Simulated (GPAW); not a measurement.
## Alpha-Al2Se3 ferroelectric layer monolayer: work function by functional and basis

Aim: the work function of both faces of alpha-Al2Se3 ferroelectric layer monolayer, and its spread over functionals and bases. Where a layer proves gapped, the work function hangs on where the smearing puts the Fermi level, and the band edges take its place.

Program: GPAW 26.7.0. Level of theory: GPAW, PAW setups; layer in a repeated cell with vacuum, relaxation of atoms and in-plane cell, in the first sound run; inputs show where later runs differ. Results are calculated unless marked as measured.

## (1) Set-up

The cell holds 5 atoms: 3 Se and 2 Al. Its edges and angles: a = 3.790 Å, b = 3.790 Å, c = 20.612 Å, α = 90.0°, β = 90.0°, γ = 120.0°. Vacuum lies along c.

As a file:

```cif
data_structure
_symmetry_space_group_name_H-M 'P 1'
_symmetry_Int_Tables_number 1
_cell_length_a 3.7900
_cell_length_b 3.7900
_cell_length_c 20.6121
_cell_angle_alpha 90.000
_cell_angle_beta 90.000
_cell_angle_gamma 120.000
_cell_volume 256.41
loop_
_atom_site_label
_atom_site_type_symbol
_atom_site_fract_x
_atom_site_fract_y
_atom_site_fract_z
_atom_site_occupancy
Se1 Se 0.00000 0.00000 0.33961 1
Al2 Al 0.33333 0.66667 0.40122 1
Se3 Se 0.33333 0.66667 0.51814 1
Al4 Al 0.66667 0.33333 0.59975 1
Se5 Se 0.00000 0.00000 0.66039 1
```

## (2) Relaxing the atoms

The atoms are relaxed first, since the surface dipole, and with it the work function, follows the positions of the outer layers.

The input, run.py:

```python
import json
import numpy as np
from ase import Atoms
from ase.filters import FrechetCellFilter
from ase.optimize import BFGS
from gpaw import GPAW, PW

slab = Atoms(
    ['Se', 'Al', 'Se', 'Al', 'Se'],
    positions=[
        [0.00000, 0.00000, 7.00000],
        [-0.00000, 2.18816, 8.26999],
        [-0.00000, 2.18816, 10.67999],
        [1.89500, 1.09408, 12.36212],
        [0.00000, 0.00000, 13.61212]],
    cell=[[3.79, 0.0, 0.0], [-1.895, 3.28224, 0.0], [0.0, 0.0, 20.6121]],
    pbc=[True, True, True])

slab.calc = GPAW(mode=PW(600), xc='PBE', kpts={'size': (9, 9, 1), 'gamma': True},
                 occupations={'name': 'fermi-dirac', 'width': 0.05}, nbands='200%',
                 convergence={'density': 1e-05}, maxiter=200,
                 symmetry={'tolerance': 1e-3}, txt='slab.txt')
result = {}
# The in-plane cell is free; stress needs a cell that repeats along all three vectors
path = []
opt = BFGS(FrechetCellFilter(slab, mask=[1, 1, 0, 0, 0, 1]), maxstep=0.2)
opt.attach(lambda: path.append((slab.get_potential_energy(), slab.positions.tolist(), slab.get_forces().tolist())))
result['relaxed'] = bool(opt.run(fmax=0.02, steps=45))
result['path'] = path
result['cell'] = slab.cell.tolist()
print('in-plane lattice', slab.cell.cellpar().round(4)[[0, 1, 5]])
energy = slab.get_potential_energy()
fermi = slab.calc.get_fermi_level()
v = slab.calc.get_electrostatic_potential().mean((0, 1)) - fermi
n = slab.calc.get_pseudo_density().mean((0, 1))
L = slab.cell[2, 2]
z = np.arange(len(v)) * L / len(v)
low, high = slab.positions[:, 2].min(), slab.positions[:, 2].max()
below, above = np.interp([low - 4.8, high + 4.8], z, v)
slopes = [np.interp(x, z, np.gradient(v, z)) for x in (low - 4.8, high + 4.8)]
eps = np.array([[slab.calc.get_eigenvalues(k, s) for k in range(len(slab.calc.get_ibz_k_points()))]
                for s in range(slab.calc.get_number_of_spins())]) - fermi
top, bottom = eps[eps < 0].max(), eps[eps > 0].min()
dipole = slab.get_dipole_moment()[2]
print(f'energy {energy:.4f} eV, Fermi level {fermi:.4f} eV, dipole {dipole:.5f} e A')
print(f'potential 4.8 A off the faces, from the Fermi level: lower {below:.4f} eV, upper {above:.4f} eV')
print(f'slope of the potential there: lower {slopes[0]:.5f}, upper {slopes[1]:.5f} eV/A')
print(f'nearest levels on the mesh: {top:.4f} and {bottom:.4f} eV')
print('magnetic moment', round(slab.get_magnetic_moment(), 3))
result.update(energy=energy, fermi=fermi, dipole=dipole, below=below, above=above, slopes=slopes, edges=[top, bottom],
              z=z.tolist(), v=v.tolist(), n=n.tolist(), positions=slab.positions.tolist(),
              forces=slab.get_forces(apply_constraint=False).tolist(), moments=slab.get_magnetic_moments().tolist())
json.dump(result, open('result.json', 'w'))
```

Command:

```sh
$ OMP_NUM_THREADS=1 OPENBLAS_NUM_THREADS=1 python run.py
```

The log of the run:

```text
Step          Energy          fmax
BFGS:    0      -21.900015        1.041679
BFGS:    1      -21.919837        0.897295
BFGS:    2      -21.987248        0.774330
BFGS:    3      -21.998243        0.715584
BFGS:    4      -22.027297        0.442088
BFGS:    5      -22.030694        0.327389
BFGS:    6      -22.037982        0.109924
BFGS:    7      -22.040214        0.072424
BFGS:    8      -22.040862        0.073843
BFGS:    9      -22.041282        0.073535
BFGS:   10      -22.041893        0.061786
BFGS:   11      -22.042476        0.038664
BFGS:   12      -22.042753        0.033127
BFGS:   13      -22.042820        0.024447
BFGS:   14      -22.042840        0.015054
in-plane lattice [  3.7898   3.7898 120.    ]
energy -22.0428 eV, Fermi level -0.0985 eV, dipole -0.19683 e A
potential 4.8 A off the faces, from the Fermi level: lower 4.4263 eV, upper 5.0855 eV
slope of the potential there: lower -0.13917, upper -0.13896 eV/A
nearest levels on the mesh: -0.8732 and 0.8667 eV
magnetic moment 0.0
```

The job ended after 8.9 min (1 thread of AMD EPYC 7R13 (Zen 3), shared host; peak memory 0.46 GiB).

This step gave:

```
dipole along the normal                    : -0.1968 e·Å
levels nearest the Fermi level on the mesh : -0.8732, 0.8667 eV from the Fermi level
```

The electrostatic potential energy of an electron (without an applied field's), less the Fermi level, planar mean oscillates, so the rows of the table below give means over windows of 0.5 Å about each position, cut where the curve ends. Its maxima inside the range that stand out by 2 % of the span (Å: eV): 7.90: -9.00, 9.62: 1.49, 11.51: -3.00, 12.80: -6.28, 15.80: 5.38. Its minima: 7.21: -17.1, 8.24: -9.89, 10.65: -14.5, 12.28: -8.34, 13.48: -15.0.

Electrostatic potential energy of an electron (without an applied field's), less the Fermi level, planar mean against z; means over each step:

```
z (Å)  electrostatic potential energy of an electron (without an applied field's), less the Fermi level, planar mean (eV)
  0.0                                                                                                                4.74
  0.5                                                                                                                4.69
  1.0                                                                                                                4.62
  1.5                                                                                                                4.55
  2.0                                                                                                                4.48
  2.5                                                                                                                4.41
  3.0                                                                                                                4.34
  3.5                                                                                                                4.27
  4.0                                                                                                                4.20
  4.5                                                                                                                4.12
  5.0                                                                                                                4.00
  5.5                                                                                                                3.70
  6.0                                                                                                                2.60
  6.5                                                                                                               -1.79
  7.0                                                                                                               -12.9
  7.5                                                                                                               -13.4
  8.0                                                                                                               -9.38
  8.5                                                                                                               -8.24
  9.0                                                                                                               -2.17
  9.5                                                                                                                1.17
 10.0                                                                                                               -1.57
 10.5                                                                                                               -11.5
 11.0                                                                                                               -9.15
 11.5                                                                                                               -3.47
 12.0                                                                                                               -6.62
 12.5                                                                                                               -7.35
 13.0                                                                                                               -8.49
 13.5                                                                                                               -13.4
 14.0                                                                                                               -3.28
 14.5                                                                                                                3.34
 15.0                                                                                                                5.02
 15.5                                                                                                                5.35
 16.0                                                                                                                5.37
 16.5                                                                                                                5.33
 17.0                                                                                                                5.26
 17.5                                                                                                                5.19
 18.0                                                                                                                5.12
 18.5                                                                                                                5.05
 19.0                                                                                                                4.98
 19.5                                                                                                                4.92
 20.0                                                                                                                4.85
 20.5                                                                                                                4.79
```

The pseudo valence density, planar mean oscillates, so the rows of the table below give means over windows of 1 Å about each position, cut where the curve ends. Its maxima inside the range that stand out by 2 % of the span (Å: e/Å³): 6.9: 0.305, 7.6: 0.377, 10.3: 0.302, 11.2: 0.340, 13.1: 0.378, 13.9: 0.300. Its minima: 7.2: 0.195, 9.1: 0.102, 10.6: 0.176, 12.2: 0.134, 13.6: 0.201.

Pseudo valence density, planar mean against z; means over each step:

z (Å), pseudo valence density, planar mean (e/Å³) and a bar:
```
        3      0.000 
        4      0.000 
        5      0.004 
        6      0.079 ########
        7      0.263 ##########################
        8      0.259 ##########################
        9      0.109 ###########
       10      0.222 ######################
       11      0.272 ###########################
       12      0.169 #################
       13      0.298 ##############################
       14      0.221 ######################
       15      0.033 ###
       16      0.002 
       17      0.000 
       18      0.000
```

The relaxation lowered the energy of the cell by 0.143 eV (energies extrapolated to zero smearing; the optimiser's log prints free energies). The largest force left on a free atom is 0.015 eV/Å.

(Continued in part 2 of 4.)

[Logs are printed without paths, hosts, clocks, repeated set-up lines and the standing remarks that a program may print on its own settings, such as how far it seeks lower states.]

[Hosts, paths, dates, database ids (printed as entryN), source tags and the programs' standing remarks are cut or masked in the printed files.]
